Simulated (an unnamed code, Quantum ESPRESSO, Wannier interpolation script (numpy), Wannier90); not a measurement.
# Do two codes agree on the Hall response of 1 ML V on Au(001), 1 substrate layers?, part 2 of 2

The same cell of 1 ML V on Au(001), 1 substrate layers goes through two programs. Which numbers are robust?

unnamed code, and Quantum ESPRESSO with Wannier90; PBE, plane waves, spinors with spin–orbit coupling; Wannier interpolation.

So far. Step 4 (Interpolation on dense meshes): On the meshes from coarse to fine the spin Hall component z:xy at 300 K reads 0.512, 0.507 and 0.507 (hbar/e) e²/h. The last step changes it by under 1 %, so at the Fermi energy the sum has settled for this model. Step 5 (The state with spin–orbit coupling, Quantum ESPRESSO): The run ends ferromagnetic, in the typed pattern.

## Step 8: Subspace and localisation

Level of this step: PBE plane-wave DFT on spinors with spin-orbit coupling, PseudoDojo norm-conserving fully relativistic potentials; Wannier functions (Wannier90).

Wannier90 first disentangles the subspace, then fixes the gauge.

Input file w.win:

```
num_wann = 36
num_bands = 160
exclude_bands = 1-16
dis_win_max = 37.46
dis_froz_max = 4.22
dis_num_iter = 200
dis_conv_tol = 1e-7
dis_mix_ratio = 0.8
num_iter = 200
conv_tol = 1e-6
conv_window = 4
num_print_cycles = 50
guiding_centres = true
spinors = true
spn_formatted = true
write_u_matrices = true
begin projections
f=0.000000,0.000000,0.440460:s;p;d
f=0.500000,0.500000,0.559540:s;p;d
end projections
begin unit_cell_cart
ang
 2.87792500 0.00000000 0.00000000
 0.00000000 2.87792500 0.00000000
 0.00000000 0.00000000 15.89246000
end unit_cell_cart
begin atoms_frac
Au 0.00000000 0.00000000 0.44046000
V 0.50000000 0.50000000 0.55954000
end atoms_frac
mp_grid = 5 5 1
begin kpoints
 0.0000000000 0.0000000000 0.0000000000
 0.0000000000 0.2000000000 0.0000000000
 0.0000000000 0.4000000000 0.0000000000
 ... (the rest of the uniform mesh)
end kpoints
```

Started as:

```bash
OMP_NUM_THREADS=1 mpirun -n 2 wannier90.x w > wannier90.out
```

The log of the run:

```text
[excerpt: banners, tables of k-points and intermediate centres left out]
                                    SYSTEM
                                    ------
                              Lattice Vectors (Ang)
                    a_1     2.877925   0.000000   0.000000
                    a_2     0.000000   2.877925   0.000000
                    a_3     0.000000   0.000000  15.892460
                   Unit Cell Volume:     131.62854  (Ang^3)
                        Reciprocal-Space Vectors (Ang^-1)
                    b_1     2.183235   0.000000   0.000000
[...]
 All done: wannier90 exiting
```

Wannier90's subspace iteration was stopped at its cap, which is common practice; the check of the interpolation is the first test of the model.

Read from the output:

```yaml
gauge_invariant_spread: 30.84 Å²
diagonal_spread: 0.02287 Å²
off_diagonal_spread: 8.689 Å²
total_spread: 39.55 Å²
```

Interpolated by postw90 (geninterp) along a path through the zone, the model misses the run's bands near the Fermi energy by 20 meV r.m.s. (141 meV at most).

## Step 9: Sums over the zone

The same sums are made on Wannier90's model.

A script takes Wannier90's subspace and gauge as they are, with no iterations of its own, and reads the exact spin matrices. Pairs of states closer than 0.02 eV are damped in the spin and orbital sums (the key broadening serves the optics alone). Meshes are rounded to multiples of the Wannier mesh, and the results are averaged over the point group, which imposes its zeros and equalities. The key l_leaves_out drops the listed p shells from the orbital operator. The cell holds 15.9 Å along the normal, vacuum included. Logs give S/cm of that cell; tables and results give the sheet's conductance, and components with a current or field along the normal have no meaning. The axis is that of the majority spin, which the programs print as a positive magnetization.

Input file berry.in:

```
seed = w
model = wannier90
reduce_mesh = true
fermi_energy = 1.21993
temperature = 300
threads = 2
electrons = 16
moments = 0.000 0.000 0.068  0.000 -0.000 2.520
meshes = 55 55 1  120 120 1  180 180 1
outer_window = -6.64 37.46
frozen_window = -6.64 4.22
l_leaves_out = 2 5  # p shells of the metals
broadening = 0.1
plane = -0.5 -0.5 -0.0  1 0 0  0 1 0
plane_points = 61
node_window = 0.2
node_mesh = 14
```

Started as:

```bash
python berry.py berry.in
```

The log of the run:

```text
Wannier interpolation of Berry-phase quantities

 bands 160, functions 36, k-points 25 (5 5 1), neighbours 6
 states in the outer window: 136 to 159; frozen: 21 to 26
 subspace: Omega_I = 30.8406 A^2 [...]; least singular value of the projections 1.95e-01; [...]; share on the trial orbitals 0.9814
 total spread 39.5529 A^2
   n      centre (A)                     spread (A^2)
   1   -0.3353    0.3989    7.3751     1.1045
   2   -0.1599    0.1394    7.4639     0.9860
   3   -0.2850    0.3095    6.2143     1.3707
   4   -0.2756    0.2747    6.2311     1.2783
   5    0.4218    0.1070    6.5481     1.2110
   6    0.4914    0.1413    6.5513     1.1893
[...]
sums are averaged over 8 operations of the point group (4 with time reversal)
 Fermi level of the model for 16 electrons at 300 K: 1.2424 eV (+22 meV from the typed one)
 model ready after 3 s

 anomalous Hall conductivity at the Fermi level (S/cm)
   mesh            T = 0: yz          zx          xy    |  T: yz          zx          xy       seconds   points summed
   55   55    1          0.0         0.0        97.0  |         0.0         0.0        35.4       3.5      3025
  120  120    1          0.0         0.0      -115.6  |         0.0         0.0        25.7       2.7      2275
  180  180    1          0.0         0.0       -68.3  |         0.0         0.0         8.0       5.6      4750
 mesh 55 55 1: spin Hall z:xy x:yz y:zx     113.8       6.8     -62.5; orbital     838.7    -222.6     -18.9; Nernst   0.000   0.000   1.501
 mesh 120 120 1: spin Hall z:xy x:yz y:zx     111.1       6.6     -58.9; orbital     844.2    -222.7     -19.5; Nernst   0.000   0.000   1.313
 mesh 180 180 1: spin Hall z:xy x:yz y:zx     109.2       6.6     -59.0; orbital     842.8    -222.7     -19.7; Nernst   0.000   0.000   1.428
 largest part removed by the averaging on the shifted mesh 55 55 1 (noise of model and mesh): ahc 0, shc 11, ohc 12

 at the Fermi level, T = 300 K: states below 16.000, density of states 3.437 /eV a cell
 anomalous Nernst conductivity yz zx xy (A/(m K)):     0.000     0.000     1.428
 plasma energies xx yy zz (eV):    2.559    2.559    0.000
 spin moment of the model (muB):    0.000    0.000    3.150
 orbital moment about the atoms (muB):   0.0000   0.0000  -0.0137
 spin Hall conductivity ((hbar/e) S/cm); rows current, columns field
   x         0.0        0.0        0.0
             0.0        0.0        6.6
             0.0       59.0        0.0
   y         0.0        0.0       -6.6
             0.0        0.0        0.0
           -59.0        0.0        0.0
   z         0.0      109.2        0.0
          -109.2        0.0        0.0
             0.0        0.0        0.0
 orbital (atom-centred) Hall conductivity ((hbar/e) S/cm); rows current, columns field
   x         0.0        0.0        0.0
             0.0        0.0     -222.7
             0.0       19.7        0.0
   y         0.0        0.0      222.7
             0.0        0.0        0.0
           -19.7        0.0        0.0
   z         0.0      842.8        0.0
          -842.8        0.0        0.0
             0.0        0.0        0.0
 Berry curvature dipole D_ab:   0.0000  -0.0142   0.0000   0.0142   0.0000   0.0000   0.0000   0.0000   0.0000

[...]
curvature map on 61 x 61 points: largest |Omega| x y z (A^2)       23.1       29.9      444.9

 touching points of neighbouring bands within 0.2 eV: 0 found (1 s; the search isn't exhaustive)
    k (fractional)              lower band  E-EF (eV)  Chern number

 done after 19 s
```

Elapsed: 19 s, on 2 threads; peak memory 0.34 GiB; 32 s of CPU time.

Counting electrons on the dense mesh moves the Fermi energy by +22 meV from the typed one; the mesh and smearing of the self-consistent run and the miss of the model all enter. All sums of the script use the moved value.

The model follows the run's bands within 1.5 eV of the Fermi energy to 20 meV r.m.s. and 141 meV at worst, inside the 50 and 400 meV that were set as limits.

On the meshes from coarse to fine the Hall conductance at 300 K reads 0.145, 0.106 and 0.033 e²/h. The value is small, and the last step changes it by about 0.07.

On the meshes from coarse to fine the spin Hall component z:xy at 300 K reads 0.467, 0.456 and 0.448 (hbar/e) e²/h. The last step changes it by about 2 %, in the same direction as the step before and not much less, so it is still drifting.

## Step 10: Side by side

Potentials: norm-conserving in the unnamed code, norm-conserving in Quantum ESPRESSO (the same PseudoDojo files). Cutoffs 910 and 966 eV, self-consistent meshes 7×7×1 and 7×7×1, smearing 0.05 and 0.05 eV.

```csv
quantity,unnamed code,Quantum ESPRESSO
"Hall conductivity, xy (e²/h)",0.178,0.033
"Nernst conductivity, xy (nA/K)",2.532,2.269
spin Hall conductivity ((hbar/e) e²/h),0.507,0.448
"miss along the path near the Fermi energy, r.m.s. (eV)",0.02011,0.0204
```

The runs together. The anomalous Hall conductivity by shift of the Fermi energy, zero at the neutral filling:

```csv
shift of the Fermi energy (eV),unnamed code (e²/h),Quantum ESPRESSO (e²/h)
-1.50,0.457,0.456
-1.40,0.492,0.522
-1.30,-0.825,-0.574
-1.20,-1.06,-1.22
-1.10,0.772,0.554
-1.00,-1.67,-1.76
-0.90,-2.82,-2.78
-0.80,-2.05,-2.14
-0.65,0.162,0.198
-0.55,0.241,0.303
-0.45,0.167,0.235
-0.35,-0.232,-0.106
-0.25,-0.608,-0.56
-0.15,0.162,-0.013
-0.05,0.67,0.533
0.00,0.178,0.033
0.05,-0.304,-0.352
0.15,-2.44,-2.40
0.25,-3.33,-3.52
0.35,-4.14,-4.14
0.45,-2.15,-1.96
0.55,0.154,0.788
0.65,0.074,0.258
0.80,0.429,0.188
0.90,0.473,0.335
1.00,0.508,0.375
1.10,0.077,-0.094
1.20,0.15,0.199
1.30,0.298,0.318
1.40,-0.047,-0.138
1.50,-0.38,-0.417
```

## Step 11: Summary of results

```json
{
 "Hall conductivity, xy, the unnamed code": "0.178 e²/h",
 "Hall conductivity, xy, Quantum ESPRESSO": "0.033 e²/h",
 "spin Hall conductivity, the unnamed code": "0.507 (hbar/e) e²/h",
 "spin Hall conductivity, Quantum ESPRESSO": "0.448 (hbar/e) e²/h"
}
```

What this shows: The Hall conductivities, 0.178 and 0.033, differ by 81 % of the larger, more than the last mesh step of either sum. The cause can lie in the models or in the self-consistent states themselves; these runs don't tell which. The spin Hall conductivities, 0.507 and 0.448, differ by 12 % of the larger. In doubt for the unnamed code: the Hall value (not converged in the mesh). A shift of the Fermi energy by ±0.1 eV moves the largest component of the unnamed-code model between -1.31 and 0.759 e²/h, so doping, disorder or another functional can change it much. The curve is so steep there that the model's miss of 20 meV alone stands for about 0.20 e²/h. In doubt for Quantum ESPRESSO: the Hall value (not converged in the mesh). Over the scan the two curves (xy) lie furthest apart at a shift of 0.55 eV (0.154 against 0.788), which is 15 % of the larger curve's peak. Both models are summed by one script on like meshes, so this tests the states and the Wannier functions, not the sum. The spin operators differ too: projected for the unnamed code, exact for Quantum ESPRESSO. The self-consistent runs give net moments of 3.16 and 3.16 μB a cell. In the results only the spin Hall component with the spin along the moments is given; where spin–orbit splittings are small, it also hangs on the damping of close pairs (0.02 eV here). Only the intrinsic part is computed; wherever there are carriers, scattering adds side-jump and skew parts of either sign. The typed magnetic state was kept; it was not shown to be the lowest, and a real sample may order otherwise. The atoms were not relaxed.

[Logs and program files are shortened in this print: banners, set-up blocks, solver, clock and traceback lines can be left out without a mark of their own.]

[Logs are printed without paths, hosts, clocks, repeated set-up lines and the standing remarks that a program may print on its own settings, such as how far it seeks lower states.]

[Hosts, paths, dates, database ids (printed as entryN), source tags and the programs' standing remarks are cut or masked in the printed files.]

[Where a cell is said to come from a database of computed structures, the database is the Materials Project.]

[Lattice constants of own cells that a recipe calls measured were typed without a cited source.]

[This study's Quantum ESPRESSO runs used version 7.5.]
